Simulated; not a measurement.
# 1T-MnBr2 monolayer in a perpendicular field, part 2 of 2

Wanted: the out-of-plane response of the 1T-MnBr2 monolayer. A positive field points along +c.

Plane-wave DFT, PBE-D3(BJ), built-in PAW.

So far. Step 2 (Relaxing the slab): The lattice constant a goes from 3.534 to 3.818 Å.

### 3. Single point, field 0

A sawtooth potential applies the field, turning back in the middle of the vacuum. With the dipole correction the typed value is the field outside the slab. The induced dipole is small, so the SCF threshold is tight.

The cell differs from the one that the last finished run ended in (c 37.027 → 21.054 Å).

input.yaml reads:

```yaml
crystal:
  lattice:
    - [3.8178909382, 0.0, 0.0]
    - [-1.9089454691, 3.3063905414, 0.0]
    - [0.0, 0.0, 21.0539741967]
  atoms:
    - { symbol: Br, position: [0.6666666667, 0.3333333333, 0.4274727382], spin: 0.11 }
    - { symbol: Mn, position: [0.0, 0.0, 0.5], spin: 4.41 }
    - { symbol: Br, position: [0.3333333333, 0.6666666667, 0.5725272618], spin: 0.11 }
magnetization:
  spin_polarized: true
kpoints:
  mp_grid: { grid: [18, 18, 1] }
  band_path:
    path: [[0, 0, 0], [0.5, 0, 0], [0.33333333, 0.33333333, 0], [0, 0, 0]]
    npoints: 16
hamiltonian:
  xc: pbe
  dispersion: d3bj
scf:
  occupations: { method: fermi_dirac, width: 0.02585 }
  convergence: { dr2_threshold: 1.0e-10 }
efield:
  axis: 3
  dipole_correction: true
  ramp_position: 0.97
  ramp_width: 0.06
  amplitude: 0
output:
  dos: { projected: true, e_range: [-6, 5] }
  write_potential: true
  write_density: true
  volumetric_format: npy
  elf: true
```

On the command line:

```sh
$ dft run input.yaml --threads 2 --pin off --max-ram 3072MiB --backend cpu --events-out ev --progress --plain --runs-dir out
```

Numbers of over 12 decimals in the logs are rounded to 6 here.

The program printed:

```text
[...]
Crystal: 3 atoms, lattice volume = 265.774 Å³
Basis set: ecut = 420 eV, 5171 PW (Γ)
Bands: 21, of which v1, the nominal top of the filled ones, is band 15 counted from 1 (14 counted from 0)
Symmetry: 6 space group operations
k-points: 37 of 324 (time reversal used)
[...]
Starting moments: Σ|m| = 4.63 μB on 3 of 3 sites
[...]
SCF iter   1: F=—  HF=-9467.174516 eV  |F-HF|=—  |Δ(HF+E_count)|=         —  Δρ=1.84e-2 (↑1.84e-2 ↓7.45e-3)  dr2=4.92e-1  dr2_m=3.24e-1  M=5.000 μB ∫|m|=5.001 μB  β_m=1.00  ethr=1.70e-3  p=0.000 e·Å  D=2.30e-14 V/Å  ΔV_dip=-0.00 eV  dr2_dipole=1.38e-11  V_vac-E_F(+/−)=5.07/5.07 eV  ⟨swp⟩=1.0  Hψ=12723  notcnv=0
[...]
efield: sawtooth ramp at fractional position 0.9700 (set: `efield.ramp_position`, or a place that a band, a saddle search or an elastic batch's reference lends), width 0.0600; the density the first Hamiltonian is built on has a dipole p = 0.000 e·Å; the dipole correction subtracts the counter field D = 2.30e-14 V/Å, which shifts the + side's vacuum level by -0.00 eV against the − side's; the planar-averaged density in the ramp window peaks in size at 2.2e-8 e/Å³
[...]
SCF iter   2: F=—  HF=-9467.609673 eV  |F-HF|=—  |Δ(HF+E_count)|=   4.35e-1  Δρ=4.30e-3 (↑2.98e-3 ↓4.30e-3)  dr2=1.13e-1  dr2_m=3.13e-3  M=5.000 μB ∫|m|=5.001 μB  β_m=1.00  ethr=1.70e-3  p=-0.000 e·Å  D=-1.30e-6 V/Å  ΔV_dip=0.00 eV  dr2_dipole=2.73e-11  V_vac-E_F(+/−)=4.67/4.67 eV  ⟨swp⟩=4.0  Hψ=3307  notcnv=0  defer=1  κ⁻¹=1.0e0(r=1)
density mixer auto → broyden: gapped, with few screened modes (density of states about μ 0.16 of a free-electron gas's, 12 screened modes)
SCF iter   3: F=—  HF=-9467.926155 eV  |F-HF|=—  |Δ(HF+E_count)|=   3.16e-1  Δρ=2.44e-3 (↑2.28e-3 ↓2.44e-3)  dr2=4.35e-2  dr2_m=3.82e-5  M=5.000 μB ∫|m|=5.001 μB  β_m=1.00  ethr=3.89e-4  p=0.000 e·Å  D=6.02e-7 V/Å  ΔV_dip=-0.00 eV  dr2_dipole=4.05e-12  V_vac-E_F(+/−)=4.83/4.83 eV  ⟨swp⟩=2.7  Hψ=2616  notcnv=0  defer=4  κ⁻¹=3.2e-2(r=2)
[...]
SCF iter  14: F=-9468.209376 eV  HF=-9468.209376 eV  |F-HF|=5.46e-12  |Δ(HF+E_count)|=  5.82e-11  Δρ=3.18e-8 (↑1.69e-8 ↓3.18e-8)  dr2=5.45e-12  dr2_m=3.06e-13  M=5.000 μB ∫|m|=5.001 μB  ethr=1.00e-12  p=-0.000 e·Å  D=-2.74e-8 V/Å  ΔV_dip=0.00 eV  dr2_dipole=1.25e-14  V_vac-E_F(+/−)=5.16/5.16 eV  ⟨swp⟩=2.7  Hψ=4347  notcnv=0
SCF 1 converged in 14 iterations: F = -9468.209376 eV  dr2 = 5.45e-12
[...]
this state was not tested for a lower state beside it, because the mixer in use, unlike msr1, does not test its closes by its own steps (another_mixer; see scf.mixing.algorithm and scf.lower_state_search)
NSCF: frozen V_eff on 49 k-points
efield: sawtooth ramp at fractional position 0.9700 (kept from the solve that this one continues, or follows in the run), width 0.0600; the density the first Hamiltonian is built on has a dipole p = -0.000 e·Å; the dipole correction subtracts the counter field D = -2.74e-8 V/Å, which shifts the + side's vacuum level by +0.00 eV against the − side's; the planar-averaged density in the ramp window peaks in size at 3.4e-8 e/Å³
SCF converged after 14 iterations
Magnetization: 5.0000 μB (17.0000 up, 12.0000 down)
Absolute magnetization: 5.0002 μB (∫|ρ↑−ρ↓|, with the PAW one-centre terms)
[...]
Per-site moments (μB) at R_I (Å): [(0.111498, 1.106120), (4.413591, 1.106120), (0.111498, 1.106120)]
Free energy (F): -9468.209376 eV
[...]
Internal energy: -9468.209376 eV  (E = F + TS)
E sigma→0 (E₀):  -9468.209376 eV
Fermi energy:    -1.886818 eV
Dipole field:    D = 0.000000 V/Å  (p = 0.000000 e·Å, saw-weighted, corrected)
Work function:   Φ+ = 5.1618 eV   Φ− = 5.1618 eV
Levels:          The Fermi level and band energies are counted from a zero that moves with the ramp; work functions are not
[...]
--- Band table (eV; the first three rows and the last of 74) ---
  k-point 0 ↑: bands = [... 11 lower, -4.7089, -4.5502, -4.1236, -4.1236, -2.6106, -2.6106, 0.6502, 1.9934, ... 2 higher]
  k-point 1 ↑: bands = [... 11 lower, -4.6741, -4.6283, -4.1198, -4.1124, -2.7037, -2.6267, 0.7722, 2.1428, ... 2 higher]
  k-point 2 ↑: bands = [... 11 lower, -4.7343, -4.5980, -4.1212, -4.0955, -2.9277, -2.6674, 1.0925, 2.5089, ... 2 higher]
  k-point 36 ↓: bands = [... 11 lower, -5.0490, -0.5454, -0.3888, -0.3888, 0.1995, 0.1995, 3.3912, 4.6757, ... 2 higher]
```

Elapsed: 11 s, on 2 threads of AMD EPYC 9R45, shared host; peak memory 0.82 GiB.

Numbers from this step:

- gap on the k-mesh: 1.459 eV
- dipole along the normal: 1.52e-7 e·Å
- gap along the path: 1.459 eV
- ionisation energy, upper face: 5.886 eV
- electron affinity, upper face: 4.427 eV
- gap, the smaller of path and mesh: 1.459 eV

Running mean over a fixed 2.8 Å (it still follows the layers) of the planar mean; the ramp of the sawtooth is left out. Table of electron's electrostatic potential energy less the Fermi level by z:

| z (Å) | electron's electrostatic potential energy less the Fermi level (eV) |
| --- | --- |
| 3.0 | 5.16 |
| 3.5 | 5.16 |
| 4.0 | 5.16 |
| 4.5 | 5.16 |
| 5.0 | 5.16 |
| 5.5 | 5.16 |
| 6.0 | 5.13 |
| 6.5 | 5.01 |
| 7.0 | 4.42 |
| 7.5 | 2.44 |
| 8.0 | -0.0657 |
| 8.5 | -1.85 |
| 9.0 | -3.77 |
| 9.5 | -5.78 |
| 10.0 | -6.33 |
| 10.5 | -6.08 |
| 11.0 | -6.30 |
| 11.5 | -5.92 |
| 12.0 | -4.01 |
| 12.5 | -2.03 |
| 13.0 | -0.307 |
| 13.5 | 2.17 |
| 14.0 | 4.28 |
| 14.5 | 4.99 |
| 15.0 | 5.13 |
| 15.5 | 5.15 |
| 16.0 | 5.16 |
| 16.5 | 5.16 |
| 17.0 | 5.16 |
| 17.5 | 5.16 |
| 18.0 | 5.16 |

The density of states has structure finer than the step of the table below, so its rows give means over 0.25 eV, whole bins alone (the curve runs from -6 to 2.71 eV). Peaks (eV: height): total -4.950: 16.3, -4.290: 14.2, -3.080: 8.53, -2.880: 9.29, -2.800: 9.07, -2.530: 8.37, 1.610: 13.8; up -4.950: 14.0, -4.290: 13.4, -2.880: 7.09, -2.800: 7.09, -2.690: 6.35, -1.230: 5.67, -1.010: 7.18; down -4.760: 5.32, -3.080: 7.52, -2.530: 5.33, 1.550: 9.89, 1.610: 13.8, 2.050: 7.59, 2.220: 5.67.

Table of density of states by energy, zero at the Fermi level of the run, which the smearing sets inside the gap; means over each step; values in states/eV a cell:

| energy (eV) | total | up | down |
| --- | --- | --- | --- |
| -5.75 | 0.836 | 0.836 | 0 |
| -5.50 | 1.70 | 1.70 | 0.00631 |
| -5.25 | 2.28 | 1.39 | 0.885 |
| -5.00 | 5.10 | 3.35 | 1.75 |
| -4.75 | 3.31 | 1.05 | 2.26 |
| -4.50 | 2.85 | 1.07 | 1.78 |
| -4.25 | 7.32 | 6.59 | 0.727 |
| -4.00 | 2.41 | 1.71 | 0.703 |
| -3.75 | 3.18 | 1.40 | 1.78 |
| -3.50 | 4.94 | 2.65 | 2.28 |
| -3.25 | 5.72 | 1.49 | 4.23 |
| -3.00 | 6.11 | 2.38 | 3.73 |
| -2.75 | 6.65 | 4.67 | 1.98 |
| -2.50 | 5.22 | 3.56 | 1.66 |
| -2.25 | 3.11 | 2.65 | 0.454 |
| -2.00 | 0.0239 | 0 | 0.0239 |
| -1.75 | 0 | 0 | 0 |
| -1.50 | 0 | 0 | 0 |
| -1.25 | 2.79 | 2.79 | 0 |
| -1.00 | 4.35 | 4.35 | 0 |
| -0.75 | 0.735 | 0.735 | 0 |
| -0.50 | 0 | 0 | 0 |
| -0.25 | 0 | 0 | 0 |
| 0.00 | 0 | 0 | 0 |
| 0.25 | 0 | 0 | 0 |
| 0.50 | 0 | 0 | 0 |
| 0.75 | 0.747 | 0 | 0.747 |
| 1.00 | 2.36 | 0 | 2.36 |
| 1.25 | 2.53 | 0 | 2.53 |
| 1.50 | 6.17 | 0 | 6.17 |
| 1.75 | 0.775 | 0 | 0.775 |
| 2.00 | 5.08 | 0 | 5.08 |
| 2.25 | 2.77 | 0 | 2.77 |
| 2.50 | 0.0201 | 0.0201 | 0 |

Projected DOS per atom over height of the atomic layer and energy from the Fermi level. Layers: Br Mn Br from below.

Ten even steps from '_' (0.00 states/eV) to '@' (3.46 states/eV), each cell a mean:
```
______
__@@__
__##__
__@@__
__++__
______
______
______
______
::==::
__..__
______
::--::
==%%==
++**++
**::**
::..::
==**==
--..--
==..==
::..::
______
```
Columns: height of the atomic layer (Å) from 9 to 12.1; rows upwards: energy from the Fermi level (eV) from -5.96 to 2.68.

Projected DOS per atom, spin up over height of the atomic layer and energy from the Fermi level. Layers: Br Mn Br from below.

Values in states/eV, 22 rows by 3 columns, each cell a mean:
```
0.01 0.02 0.01
0.00 0.00 0.00
0.00 0.00 0.00
0.00 0.00 0.00
0.00 0.00 0.00
0.00 0.00 0.00
0.00 0.00 0.00
0.00 0.00 0.00
0.10 0.12 0.10
1.03 1.68 1.03
0.24 0.46 0.24
0.00 0.00 0.00
0.58 1.29 0.58
0.54 2.96 0.54
0.31 1.76 0.31
0.78 0.74 0.78
0.41 0.42 0.41
1.26 2.18 1.26
0.28 0.38 0.28
0.81 0.38 0.81
0.67 0.49 0.67
0.21 0.17 0.21
```
Columns: height of the atomic layer (Å) from 9 to 12.1; rows upwards: energy from the Fermi level (eV) from -5.96 to 2.68.

Projected DOS per atom, spin down over height of the atomic layer and energy from the Fermi level. Layers: Br Mn Br from below.

Ten even steps from '_' (0.00 states/eV) to '@' (3.46 states/eV), each cell a mean:
```
______
__@@__
__##__
__@@__
__++__
______
______
______
______
______
______
______
______
::__::
==..==
--__--
..__..
______
::__::
..__..
______
______
```
Columns: height of the atomic layer (Å) from 9 to 12.1; rows upwards: energy from the Fermi level (eV) from -5.96 to 2.68.

Deep bands are left out, so band numbers here count from the lowest band kept and differ from the log's. The electronic bands at the labelled points (eV, zero at the Fermi level of the run, which the smearing sets inside the gap; # counts the bands kept):

| point | up #8 | up #9 | up #10 | up #11 | down #7 | down #8 | down #9 | down #10 |
| --- | --- | --- | --- | --- | --- | --- | --- | --- |
| Γ | -2.24 | -2.24 | -0.72 | -0.72 | 1.08 | 1.08 | 1.23 | 2.12 |
| halfway | -2.32 | -2.31 | -1.35 | -0.87 | 0.92 | 1.42 | 1.53 | 1.88 |
| M | -2.78 | -2.61 | -0.97 | -0.86 | 0.74 | 1.56 | 1.63 | 2.19 |
| halfway | -2.66 | -2.51 | -1.15 | -1.02 | 1.05 | 1.54 | 1.57 | 2.05 |
| K | -2.51 | -2.51 | -1.19 | -1.19 | 1.34 | 1.50 | 1.50 | 2.09 |
| halfway | -2.39 | -2.28 | -1.18 | -1.15 | 1.18 | 1.23 | 1.60 | 1.91 |
| Γ | -2.24 | -2.24 | -0.72 | -0.72 | 1.08 | 1.08 | 1.23 | 2.12 |

Spin density in the ca plane at fractional y = 0.000, with atoms of Mn within 0.2 Å of it.

Values in e/Å³, 6 rows by 16 columns, each cell a mean:
```
0.0 0.0 0.0 0.0 0.0 0.0 0.0 0.0 1.5 1.4 0.0 0.0 0.0 0.0 0.0 0.0
0.0 0.0 0.0 0.0 0.0 0.0 0.0 0.0 0.1 0.1 0.0 0.0 0.0 0.0 0.0 0.0
0.0 0.0 0.0 0.0 0.0 0.0 0.0 0.0 0.0 0.0 0.0 0.0 0.0 0.0 0.0 0.0
0.0 0.0 0.0 0.0 0.0 0.0 0.0 0.0 0.0 0.0 0.0 0.0 0.0 0.0 0.0 0.0
0.0 0.0 0.0 0.0 0.0 0.0 0.0 0.0 0.2 0.2 0.0 0.0 0.0 0.0 0.0 0.0
0.0 0.0 0.0 0.0 0.0 0.0 0.0 0.0 2.4 2.3 0.0 0.0 0.0 0.0 0.0 0.0
```
Columns run along c (16.0 Å, from fractional 0.08 to 0.84 of the cell), rows up along a (3.8 Å). Atoms in or near the plane, at fractional coordinates: Mn at (0.50, 0.00).

Valence density in the ca plane at fractional y = 0.000, with atoms of Mn within 0.2 Å of it. It is the smooth field of the valence electrons, not physical close to the nuclei.

Ten steps, logarithmic in the rise over the least value, from '0' (0 e/Å³) to '9' (24 e/Å³), each cell a mean:
```
00000000000000000000013798510000000000000000
00000000000000000000011354210000000000000000
00000000000000000000111111111100000000000000
00000000000000000001111000111110000000000000
00000000000000000011211000112110000000000000
00000000000000000011111000111110000000000000
00000000000000000001111111111100000000000000
00000000000000000000011232110000000000000000
00000000000000000000012576310000000000000000
00000000000000000000013799510000000000000000
```
Columns run along c (16.0 Å, from fractional 0.08 to 0.84 of the cell), rows up along a (3.8 Å). Atoms in or near the plane, at fractional coordinates: Mn at (0.50, 0.00).

Electrostatic potential energy in the ca plane at fractional y = 0.000, with atoms of Mn within 0.2 Å of it. With pseudopotentials it is smooth inside the atoms' cores, unlike the true potential.

Ten even steps from '0' (-26 eV) to '9' (3 eV), each cell a mean:
```
99999999999999999999872000058999999999999999
99999999999999999999985100478999999999999999
99999999999999999999887666788999999999999999
99999999999999999998888888888889999999999999
99999999999999999988778899887789999999999999
99999999999999999998788888887789999999999999
99999999999999999998888877888899999999999999
99999999999999999999987423688999999999999999
99999999999999999999874000168999999999999999
99999999999999999999871000058999999999999999
```
Columns run along c (16.0 Å, from fractional 0.08 to 0.84 of the cell; values clipped at the 3rd and 97th percentile), rows up along a (3.8 Å). Atoms in or near the plane, at fractional coordinates: Mn at (0.50, 0.00).

The gap is 1.46 eV, with the valence edge 5.89 eV and the conduction edge 4.43 eV under the upper vacuum level.

### 4. Single point, field 0.1 V/Å

Changes to input.yaml since step 3:

```diff
@@ -27,5 +27,4 @@
   ramp_width: 0.06
-  amplitude: 0
+  amplitude: 0.1
 output:
-  dos: { projected: true, e_range: [-6, 5] }
   write_potential: true
@@ -33,2 +32 @@
   volumetric_format: npy
-  elf: true
```

The program printed:

```text
[...]
Crystal: 3 atoms, lattice volume = 265.774 Å³
Basis set: ecut = 420 eV, 5171 PW (Γ)
Bands: 21, of which v1, the nominal top of the filled ones, is band 15 counted from 1 (14 counted from 0)
Symmetry: 6 space group operations
k-points: 37 of 324 (time reversal used)
[...]
Starting moments: Σ|m| = 4.63 μB on 3 of 3 sites
[...]
k-point 1 ↑: bands = [... 11 lower, -4.6765, -4.6266, -4.1203, -4.1129, -2.7039, -2.6269, 0.7690, 2.1394, ... 2 higher]
  k-point 2 ↑: bands = [... 11 lower, -4.7351, -4.5979, -4.1216, -4.0959, -2.9279, -2.6676, 1.0888, 2.4966, ... 2 higher]
  k-point 36 ↓: bands = [... 11 lower, -5.0321, -0.5458, -0.3898, -0.3886, 0.1975, 0.2008, 3.3904, 4.6644, ... 2 higher]
[key lines of the parts left out:]
SCF converged after 15 iterations
Magnetization: 5.0000 μB (17.0000 up, 12.0000 down)
Free energy (F): -9468.210990 eV
Fermi energy:    -1.887101 eV
Dipole field:    D = 0.021969 V/Å  (p = 0.032267 e·Å, saw-weighted, corrected)
```

Run time: 11 s. Hardware: 2 threads; peak memory 0.81 GiB; 22 s of CPU time.

The dipole is 0.0323 e·Å, and the gap 1.459 eV.

### 5. Atoms held, field -0.1 V/Å

Changes to input.yaml since step 4:

```diff
@@ -27,3 +27,3 @@
   ramp_width: 0.06
-  amplitude: 0.1
+  amplitude: -0.1
 output:
```

The program printed:

```text
[...]
Crystal: 3 atoms, lattice volume = 265.774 Å³
Basis set: ecut = 420 eV, 5171 PW (Γ)
Bands: 21, of which v1, the nominal top of the filled ones, is band 15 counted from 1 (14 counted from 0)
Symmetry: 6 space group operations
k-points: 37 of 324 (time reversal used)
[...]
Starting moments: Σ|m| = 4.63 μB on 3 of 3 sites
[...]
k-point 1 ↑: bands = [... 11 lower, -4.6765, -4.6266, -4.1203, -4.1129, -2.7039, -2.6269, 0.7690, 2.1394, ... 2 higher]
  k-point 2 ↑: bands = [... 11 lower, -4.7351, -4.5979, -4.1216, -4.0959, -2.9279, -2.6676, 1.0888, 2.4966, ... 2 higher]
  k-point 36 ↓: bands = [... 11 lower, -5.0321, -0.5458, -0.3898, -0.3886, 0.1975, 0.2008, 3.3904, 4.6644, ... 2 higher]
[key lines of the parts left out:]
SCF converged after 15 iterations
Magnetization: 5.0000 μB (17.0000 up, 12.0000 down)
Free energy (F): -9468.210990 eV
Fermi energy:    -1.887101 eV
Dipole field:    D = -0.021969 V/Å  (p = -0.032267 e·Å, saw-weighted, corrected)
```

Elapsed: 11 s, on 2 threads; peak memory 0.83 GiB.

The dipole is -0.0323 e·Å, and the gap 1.459 eV.

### 6. Response, atoms held

This step: plane-wave DFT, PBE-D3(BJ), built-in PAW; response to a field along the normal, atoms held.

The dipoles give the slope, and the difference of two potentials shows where the field is screened.

Numbers from this step:

* equivalent conductor thickness p/(ε₀AE): 4.625 Å
* distance between the outer atoms: 3.054 Å

The dipole of the cell by applied field:

| applied field (V/Å) | dipole of the cell (e·Å) |
| --- | --- |
| -0.1000 | -0.0323 |
| 0.0000 | 1.5e-7 |
| 0.1000 | 0.0323 |

The total moment stays at 5 μB for applied field from -0.1 to 0.1 V/Å.

Local field over the applied field, running mean. From the potentials at -0.1 and 0.1 V/Å; running mean over 2.5 Å. Local field over applied field against z:

| z (Å) | local field over applied field |
| --- | --- |
| 4.5 | 0.999 |
| 5.0 | 0.998 |
| 5.5 | 0.992 |
| 6.0 | 0.976 |
| 6.5 | 0.931 |
| 7.0 | 0.835 |
| 7.5 | 0.687 |
| 8.0 | 0.517 |
| 8.5 | 0.352 |
| 9.0 | 0.230 |
| 9.5 | 0.172 |
| 10.0 | 0.157 |
| 10.5 | 0.151 |
| 11.0 | 0.156 |
| 11.5 | 0.169 |
| 12.0 | 0.220 |
| 12.5 | 0.336 |
| 13.0 | 0.499 |
| 13.5 | 0.669 |
| 14.0 | 0.821 |
| 14.5 | 0.924 |
| 15.0 | 0.972 |
| 15.5 | 0.991 |
| 16.0 | 0.997 |
| 16.5 | 0.999 |

Electrons, planar mean, per unit field. Induced electron density against z:

| z (Å) | induced electron density (e/Å³ per V/Å) |
| --- | --- |
| 4.09 | 9.3e-7 |
| 4.53 | 2.9e-6 |
| 4.97 | 8.7e-6 |
| 5.41 | 2.6e-5 |
| 5.85 | 7.4e-5 |
| 6.29 | 2.0e-4 |
| 6.73 | 5.2e-4 |
| 7.16 | 0.00125 |
| 7.60 | 0.00256 |
| 8.04 | 0.00358 |
| 8.48 | 0.00219 |
| 8.92 | 9.2e-4 |
| 9.36 | 2.4e-4 |
| 9.80 | -0.00112 |
| 10.23 | -8.4e-4 |
| 10.82 | 8.4e-4 |
| 11.26 | 0.00112 |
| 11.70 | -2.4e-4 |
| 12.14 | -9.2e-4 |
| 12.57 | -0.00219 |
| 13.01 | -0.00358 |
| 13.45 | -0.00256 |
| 13.89 | -0.00125 |
| 14.33 | -5.2e-4 |
| 14.77 | -2.0e-4 |
| 15.21 | -7.4e-5 |
| 15.64 | -2.6e-5 |
| 16.08 | -8.7e-6 |
| 16.52 | -2.9e-6 |
| 16.96 | -9.3e-7 |

By hand: between -0.1 and 0.1 V/Å the dipole changes by 0.06453 e·Å, a slope of 0.3227 e·Å²/V. A perfect conductor of thickness t has p = ε₀AEt, so t = 180.95 × 0.3227 / 12.623 = 4.63 Å (e/ε₀ = 180.95 V·Å, A in Å²).

The induced dipole is that of a conductor 4.63 Å thick.

### 7. Summary of results

* gap without field: 1.46 eV
* ionisation energy, upper face: 5.89 eV
* electron affinity, upper face: 4.43 eV
* equivalent conductor thickness, atoms held: 4.63 Å

In words: The induced dipole equals that of a perfect conductor 4.63 Å thick, while the outer atoms lie 3.05 Å apart; an out-of-plane ε follows only once a thickness t is chosen, by 1 − 1/ε = 4.63 Å / t. The gap stays within 0.01 eV of 1.46 eV over the fields run, up to 0.1 V/Å in size. Semilocal functionals give gaps that are too small, and excitons are not included. The magnetic order is the one reached from the typed start; other orders were not compared. Spin-orbit coupling is left out.

[Logs are printed without paths, hosts, clocks, repeated set-up lines and the standing remarks that a program may print on its own settings, such as how far it seeks lower states.]

[Hosts, paths, dates, database ids (printed as entryN), source tags and the programs' standing remarks are cut or masked in the printed files.]

[Maps of the electrostatic potential energy from the program leave out the sawtooth potential of an applied field or a dipole correction, so their vacuum need not be flat; planar profiles and work functions include it.]

[The density of states shown here was stored with 400 of the rows of the run's finer table, so its peaks can read low, often by over a quarter, or be missed, and its means over a window can be off by a tenth or more.]
